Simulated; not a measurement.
# What other settings do to the phonons of CdBr2 (model cell, started as rutile), part 2 of 3

Wanted: the effect of changed and faulty phonon settings on CdBr2 (model cell, started as rutile).

DFT PBE, scalar-relativistic, plane waves, PAW.

So far, lowest optical zone-centre mode (cm⁻¹): step 2 (linear response at the zone centre) -9.55.

The structure was built from a prototype and need not be the compound's stable phase.

## 3. Response at finite wavevector

The mesh has a single point along some directions, so zone-edge points there are not solved. Linear response on a 1×1×2 q mesh gives force constants as far as a supercell of that size would, and the tensors from the zone-centre run are typed in so that the long-range dipole term is interpolated apart.

The input, input.yaml:

```yaml
crystal:
  lattice:
    - [6.827804342, 0.0, 0.0]
    - [0.0, 6.827804342, 0.0]
    - [0.0, 0.0, 4.0815411537]
  atoms:
    - { symbol: Cd, position: [0.0, 0.0, 0.0] }
    - { symbol: Cd, position: [0.5, 0.5, 0.5] }
    - { symbol: Br, position: [0.3085301342, 0.3085301342, 0.0] }
    - { symbol: Br, position: [0.6914698658, 0.6914698658, 0.0] }
    - { symbol: Br, position: [0.8085301342, 0.1914698658, 0.5] }
    - { symbol: Br, position: [0.1914698658, 0.8085301342, 0.5] }
kpoints:
  mp_grid: { grid: [4, 4, 6] }
hamiltonian:
  xc: pbe
scf:
  occupations: { method: fixed }
output:
  eigenvalues: true
phonons:
  method: dfpt
  qmesh: [1, 1, 2]
  temperatures: { t_max: 1000, t_step: 50 }
  qpath:
    path:
      - [[0.0, 0.0, 0.0], [0.0, 0.5, 0.0], [0.5, 0.5, 0.0], [0.0, 0.0, 0.0], [0.0, 0.0, 0.5], [0.0, 0.5, 0.5], [0.5, 0.5, 0.5], [0.0, 0.0, 0.5]]
      - [[0.0, 0.5, 0.0], [0.0, 0.5, 0.5]]
      - [[0.5, 0.5, 0.0], [0.5, 0.5, 0.5]]
    npoints: 10
  non_analytic_term:
    high_frequency_dielectric_tensor: [[4.3635, 0.0, 0.0], [0.0, 4.3635, 0.0], [0.0, 0.0, 4.6637]]
    born_effective_charges:
      - { species: Cd, tensor: [[2.5968, 0.3967, 0.0], [0.3967, 2.5968, 0.0], [0.0, 0.0, 2.9211]] }
      - { species: Cd, tensor: [[2.5968, -0.3967, 0.0], [-0.3967, 2.5968, 0.0], [0.0, 0.0, 2.9211]] }
      - { species: Br, tensor: [[-1.2984, -0.7176, 0.0], [-0.7176, -1.2984, 0.0], [0.0, 0.0, -1.4606]] }
      - { species: Br, tensor: [[-1.2984, -0.7176, 0.0], [-0.7176, -1.2984, 0.0], [0.0, 0.0, -1.4606]] }
      - { species: Br, tensor: [[-1.2984, 0.7176, 0.0], [0.7176, -1.2984, 0.0], [0.0, 0.0, -1.4606]] }
      - { species: Br, tensor: [[-1.2984, 0.7176, 0.0], [0.7176, -1.2984, 0.0], [0.0, 0.0, -1.4606]] }
    source: "zone-centre run at this cell"
```

The run is started by

```sh
> dft run input.yaml --threads 8 --pin off --max-ram 14336MiB --backend cpu --events-out ev --progress --plain --runs-dir out
```

Numbers of over 12 decimals in the logs are rounded to 6 here.

The log of the run:

```text
Warning: phonons: the dynamical matrix that this run interpolates holds no multipole term above the dipole-dipole one, and a site of this crystal is no centre of inversion, so its interpolated transverse optical and acoustic branches and sound speeds can stay off near Gamma, and the density of states and the thermodynamics with them. What a run solves at a wave vector of phonons.qpoints, Gamma apart, where the deck admits one, is free of this, and under fd what a larger phonons.supercell samples
[...]
Crystal: 6 atoms, lattice volume = 190.277 Å³
Basis set: ecut = 420 eV, 3753 PW (Γ), exchange–correlation on 96×96×60 points (8 copies of the dense FFT grid, shifted against one another)
Bands: 41, of which v1, the nominal top of the filled ones, is band 34 counted from 1 (33 counted from 0)
Symmetry: 16 space group operations
k-points: 24 of 96
[...]
SCF iter   1: F=—  HF=-27646.597911 eV  |F-HF|=—  |Δ(HF+E_count)|=         —  Δρ=5.86e-4  dr2=5.00e-4  ethr=1.77e-3  ⟨swp⟩=5.6  Hψ=3457  notcnv=0  defer=117
[...]
SCF iter  10: F=-27646.599972 eV  HF=-27646.599972 eV  |F-HF|=7.28e-12  |Δ(HF+E_count)|=    0.00e0  Δρ=1.57e-8  dr2=8.85e-13  ethr=1.00e-12  ⟨swp⟩=14.3  Hψ=6801  notcnv=0
SCF 1 converged in 10 iterations: F = -27646.599972 eV  dr2 = 8.85e-13
[...]
NSCF: frozen V_eff on 24 k-points
[...]
DFPT response loops at q = (0, 0, 0) (fractional): preconditioner auto → Resta (q_TF=auto, 2.298 Å⁻¹)  ε∞=6.2 (no band partly filled); β = 1.00, the filter's whole step (`scf.mixing.beta` (0.50) is not read by the response loops at its default; to damp them type it under 1.00, their step now; it binds the ground state too); Broyden in place of MSR1
[...]
SCF converged after 10 iterations
Free energy (F): -27646.599972 eV
[...]
Internal energy: -27646.599972 eV  (E = F + TS)
E sigma→0 (E₀):  -27646.599972 eV
Fermi energy:    3.305570 eV
[...]
--- Band table (eV; the first three rows and the last of 24) ---
  k-point 0: bands = [... 30 lower, 2.9470, 3.0419, 3.0419, 3.3056, 4.8645, 7.9524, 8.8285, 8.8285, ... 3 higher]
  k-point 1: bands = [... 30 lower, 2.3901, 3.0341, 3.0341, 3.2004, 5.6354, 8.2468, 9.5881, 9.5894, ... 3 higher]
  k-point 2: bands = [... 30 lower, 2.0630, 2.8802, 2.8802, 2.9004, 6.4216, 7.8868, 9.8455, 10.4614, ... 3 higher]
  k-point 23: bands = [... 30 lower, 2.7498, 2.7498, 2.7536, 2.7536, 6.4171, 6.4171, 9.8231, 9.8231, ... 3 higher]
--- Phonons (Γ-DFPT): 4 representative perturbations + reference (Σ response iterations 12) ---
  ASR residual: 6.709e-5 → 0.000e0 eV/Å²; symmetrization residual: 3.943e-6 eV/Å²
  ASR residual per site (eV/Å²): 6.71e-5 6.71e-5 2.12e-5 2.12e-5 2.12e-5 2.12e-5
[...]
--- Phonons (arbitrary-q DFPT): 2 irreducible q on the 1×1×2 mesh ---
  q = [0.0000, 0.0000, 0.0000] (star 1, of the zone-centre solve; hermiticity 1.96e-6, symmetrization 3.27e-12): -9.55 -0.00 0.00 0.00 23.51 23.51 41.41 57.92 71.60 71.60 77.72 77.72 123.26 131.98 139.92 148.76 148.76 160.44
  q = [0.0000, 0.0000, -0.5000] (star 1, 4 solved perturbations in 136 linear systems a pass and spin channel, the states on 40 of 96 k-point pairs; hermiticity 1.72e-6, symmetrization 9.42e-12): 33.58 33.58 34.35 34.35 36.97 36.97 47.36 47.36 93.49 93.49 103.55 103.55 129.66 129.66 141.71 141.71 165.68 165.68
  sum rule: each row above includes the acoustic sum rule's correction from the zone centre's row sums; it moved no ω² by more than (0.43 cm⁻¹)²
  mesh force constants: q→R imaginary residual 0.00e0; ASR residual 6.709e-5 → 0.000e0 eV/Å²; symmetrization residual 2.665e-15 eV/Å²
  interpolated dispersion: 94 rows × 18 modes
  density of states and harmonic sums: on the 9×9×16 q-mesh, interpolated from the force constants of a 1×1×2 supercell (with the dipole–dipole term of supplied tensors)
  largest difference from the sums on the solved wave vectors: F 4.78e-1 eV, S 6.43e-4 and C_V 1.65e-4 eV/K
  zero-point energy: 0.094674 eV/cell   skipped modes (ω ≤ 0): 25, of them read as no rigid motion or as one in doubt: 22 (7.639e-2 modes/cell left out, lowest -16.18 cm⁻¹)   left out of the sums: 4.37e-3 of the cell's modes: C_V's classical limit lies that fraction below 3 k_B per atom; for a crystal, a wire or a layer, F and S can be off by more, and a phonons.interpolated_qmesh denser along its periods is the remedy for the sampling
```

Run time: 29 s. Hardware: 8 threads of Arm Neoverse V2, shared host; peak memory 1.4 GiB.

Numbers from this step:

- sum-rule residual before enforcement: 6.71e-5 eV/Å²
- lowest mode on the q mesh (acoustic modes at Γ apart): -9.55 cm⁻¹
- highest frequency at a solved wavevector (no LO-TO term at Γ): 165.7 cm⁻¹

Frequencies (cm⁻¹) solved at each irreducible wavevector; negative means imaginary. Frequencies by wavevector, by row:

```
q in reciprocal lattice units  star  mode 1  mode 2  mode 3  mode 4  mode 16  mode 17  mode 18
                        0 0 0     1    -9.6       0       0       0    148.8    148.8    160.4
                     0 0 -0.5     1    33.6    33.6    34.4    34.4    141.7    165.7    165.7
```

Symmetry leaves 2 wavevectors to solve. The lowest mode among them, the acoustic zeros apart, lies at Γ and is slightly imaginary, 9.6i cm⁻¹, too near zero to call.

## 4. Test: SCF threshold 0.001 eV

The change under test: SCF threshold 0.001 eV. Left out, the threshold of a response run is 1e-10 eV or tighter, since second derivatives need a tighter ground state than energies do; the typed value is looser. Against the base run the input also has its own field response in place of the typed tensors and a cap on SCF iterations.

input.yaml, the sections that differ from step 3:

```yaml
scf:
  occupations: { method: fixed }
  max_iter: 90
  convergence: { dr2_threshold: 0.001 }
phonons:
  method: dfpt
  dielectric: true
  rigid_motions: translations
  qmesh: [1, 1, 2]
  temperatures: { t_max: 1000, t_step: 50 }
  qpath:
    path:
      - [[0.0, 0.0, 0.0], [0.0, 0.5, 0.0], [0.5, 0.5, 0.0], [0.0, 0.0, 0.0], [0.0, 0.0, 0.5], [0.0, 0.5, 0.5], [0.5, 0.5, 0.5], [0.0, 0.0, 0.5]]
      - [[0.0, 0.5, 0.0], [0.0, 0.5, 0.5]]
      - [[0.5, 0.5, 0.0], [0.5, 0.5, 0.5]]
    npoints: 10
# crystal, kpoints, hamiltonian, output: as in step 3
```

The log of the run:

```text
[...]
Crystal: 6 atoms, lattice volume = 190.277 Å³
Basis set: ecut = 420 eV, 3753 PW (Γ), exchange–correlation on 96×96×60 points (8 copies of the dense FFT grid, shifted against one another)
Bands: 41, of which v1, the nominal top of the filled ones, is band 34 counted from 1 (33 counted from 0)
Symmetry: 16 space group operations
k-points: 52 of 96 (irreducible under 1 space group operation, time reversal used)
[...]
SCF iter   1: F=—  HF=-27646.597626 eV  |F-HF|=—  |Δ(HF+E_count)|=         —  Δρ=5.85e-4  dr2=4.80e-4  ethr=1.77e-3  ⟨swp⟩=5.5  Hψ=7450  notcnv=0  defer=256
[...]
SCF iter   6: F=-27646.599972 eV  HF=-27646.599972 eV  |F-HF|=1.04e-8  |Δ(HF+E_count)|=   4.24e-7  Δρ=9.91e-6  dr2=2.46e-7  ethr=3.41e-9  ⟨swp⟩=17.6  Hψ=21804  notcnv=0
SCF 1 converged in 6 iterations: F = -27646.599972 eV  dr2 = 2.46e-7
[...]
Bands: 35, of which v1, the nominal top of the filled ones, is band 34 counted from 1 (33 counted from 0)
k-points: 24 of 288
[...]
Eigensolver: Dense (24 Hₖ)
SCF iter   1: F=—  HF=-27646.504163 eV  |F-HF|=—  |Δ(HF+E_count)|=         —  Δρ=2.30e-4  dr2=3.50e-5  ethr=1.00e-1
[...]
SCF iter   4: F=-27646.504194 eV  HF=-27646.504193 eV  |F-HF|=6.95e-8  |Δ(HF+E_count)|=   1.25e-6  Δρ=4.73e-6  dr2=4.56e-8  ethr=1.74e-9
SCF 1 converged in 4 iterations: F = -27646.504194 eV  dr2 = 4.56e-8
[...]
SCF converged after 6 iterations
Free energy (F): -27646.599972 eV
[...]
Internal energy: -27646.599972 eV  (E = F + TS)
E sigma→0 (E₀):  -27646.599972 eV
Fermi energy:    3.305322 eV
[...]
--- Band table (eV; the first three rows and the last of 52) ---
  k-point 0: bands = [... 30 lower, 2.9468, 3.0417, 3.0417, 3.3053, 4.8644, 7.9524, 8.8284, 8.8284, ... 3 higher]
  k-point 1: bands = [... 30 lower, 2.3899, 3.0339, 3.0339, 3.2001, 5.6353, 8.2467, 9.5878, 9.5893, ... 3 higher]
  k-point 2: bands = [... 30 lower, 2.0627, 2.8800, 2.8800, 2.9001, 6.4215, 7.8867, 9.8453, 10.4613, ... 3 higher]
  k-point 51: bands = [... 30 lower, 2.7496, 2.7496, 2.7534, 2.7534, 6.4171, 6.4171, 9.8228, 9.8228, ... 3 higher]
[...]
ASR residual: 6.147e-3 → 0.000e0 eV/Å²; symmetrization residual: 1.285e-6 eV/Å²
  ASR residual per site (eV/Å²): 3.64e-3 3.64e-3 6.15e-3 6.15e-3 6.15e-3 6.15e-3
[...]
ε∞ (high-frequency dielectric tensor):
        4.362805     0.000000     0.000000
        0.000000     4.362805     0.000000
        0.000000     0.000000     4.661408
[...]
Born effective charges Z* (e; rows j = field, columns β = displacement):
    site 0:
         2.59582    0.39659    0.00000
         0.39659    2.59582    0.00000
         0.00000    0.00000    2.91977
    site 1:
         2.59582   -0.39659    0.00000
        -0.39659    2.59582    0.00000
         0.00000    0.00000    2.91977
    site 2:
        -1.29791   -0.71776    0.00000
        -0.71776   -1.29791    0.00000
         0.00000    0.00000   -1.45989
    site 3:
        -1.29791   -0.71776    0.00000
        -0.71776   -1.29791    0.00000
         0.00000    0.00000   -1.45989
    site 4:
        -1.29791    0.71776    0.00000
         0.71776   -1.29791    0.00000
         0.00000    0.00000   -1.45989
    site 5:
        -1.29791    0.71776    0.00000
         0.71776   -1.29791    0.00000
         0.00000    0.00000   -1.45989
  Z* charge neutrality: 1.119e-2 e pre-enforcement
  solved inside a basis spanned on kpoints, on 6×6×8 k-points, its susceptibility summed on 8×8×12: ε∞ is read to err by 2.1e-2, Z* by 4.0e-2 e (field_mesh: kpoints solves on kpoints); Z* is corrected for what the basis lacks
  optical modes at Γ without the LO–TO term, one row a degenerate level:
      ω (cm⁻¹)  modes    IR ((D/Å)²/amu)
         -9.56      1             0.0000
         23.51      2             5.4437
         41.41      1             0.0000
         57.92      1             0.0000
         71.61      2             1.2517
         77.72      2             0.0000
        123.26      1             0.0000
        131.98      1             5.9607
        139.92      1             0.0000
        148.76      2             4.0464
        160.45      1             0.0000
  optical modes at Γ + LO–TO along q̂ = [1.0000, 0.0000, 0.0000]:
      ω (cm⁻¹)  modes    IR ((D/Å)²/amu)
         -9.56      1             0.0000
         23.51      1             2.7219
         41.41      1             0.0000
         57.92      1             0.0000
         59.78      1             0.2689
         71.61      1             0.6258
         77.72      2             0.0000
         91.72      1             1.3434
[...]
optical modes at Γ + LO–TO along q̂ = [0.0000, 1.0000, 0.0000]:
      ω (cm⁻¹)  modes    IR ((D/Å)²/amu)
[...]
172.11      1             3.7586
  optical modes at Γ + LO–TO along q̂ = [0.0000, 0.0000, 1.0000]:
      ω (cm⁻¹)  modes    IR ((D/Å)²/amu)
         -9.56      1             0.0000
         23.51      2             5.4437
         41.41      1             0.0000
         57.92      1             0.0000
         71.61      2             1.2517
         77.72      2             0.0000
        123.26      1             0.0000
        139.92      1             0.0000
        148.76      2             4.0464
        160.45      1             0.0000
        178.19      1             5.9607
--- Phonons (arbitrary-q DFPT): 2 irreducible q on the 1×1×2 mesh ---
[...]
interpolated dispersion: 94 rows × 18 modes
[...]
```

It took 59 s on 8 threads; peak memory 1.9 GiB; 7.3 min of CPU time.

This step gave:

```
sum-rule residual before enforcement                  : 0.006147 eV/Å²
miss of the charge sum rule                           : 0.01119 e
estimated error of the dielectric tensor              : 0.02136
estimated error of the Born charges                   : 0.04047 e
lowest optical zone-centre mode                       : -9.56 cm⁻¹
mean high-frequency dielectric constant               : 4.462
largest Born charge (third of the trace)              : 2.704 e
lowest mode on the q mesh (acoustic modes at Γ apart) : -9.56 cm⁻¹
```

Frequencies (cm⁻¹) solved at each irreducible wavevector; negative means imaginary. Frequencies by wavevector, by row:

```
q in reciprocal lattice units  star  mode 1  mode 2  mode 3  mode 4  mode 16  mode 17  mode 18
                        0 0 0     1    -9.6       0       0       0    148.8    148.8    160.4
                     0 0 -0.5     1    33.6    33.6    34.4    34.4    141.7    165.7    165.7
```

Without the LO-TO term. Patterns of degenerate modes are one choice out of their space. Modes at Γ, with each element's share of the kinetic energy (negative means imaginary):

```
mode  frequency (cm⁻¹)  symmetry  Cd %  Br %
   1              -9.6       B1g     0   100
   2               0.0  acoustic    41    59
   3               0.0  acoustic    41    59
   4               0.0  acoustic    41    59
   5              23.5        Eu    57    43
   6              23.5        Eu    57    43
   7              41.4       B1u    58    42
   8              57.9       A2g     0   100
   9              71.6        Eu    44    56
  10              71.6        Eu    44    56
  11              77.7        Eg     0   100
  12              77.7        Eg     0   100
  13             123.3       A1g     0   100
  14             132.0       A2u    59    41
  15             139.9       B1u    42    58
  16             148.8        Eu    58    42
  17             148.8        Eu    58    42
  18             160.4       B2g     0   100
```

With SCF threshold 0.001 eV the modes on the same q mesh, paired by rank, move by less than 0.1 cm⁻¹. The program converged the ground state far past the typed threshold, as a response run does, so the frequencies hardly move; the sum-rule residuals can still show it.

The log warns of the k mesh: “the force constants stand on the 4×4×6 k-mesh, whose period is 10.40 times the interband length at k = (0.0000, 0.0000, 0.0000), direct gap 1.559 eV, under 14: take them and everything formed from them as unconverged”.

(Part 2 of 3 ends here.)

[Logs are printed without paths, hosts, clocks, repeated set-up lines and the standing remarks that a program may print on its own settings, such as how far it seeks lower states.]

[Hosts, paths, dates, database ids (printed as entryN), source tags and the programs' standing remarks are cut or masked in the printed files.]
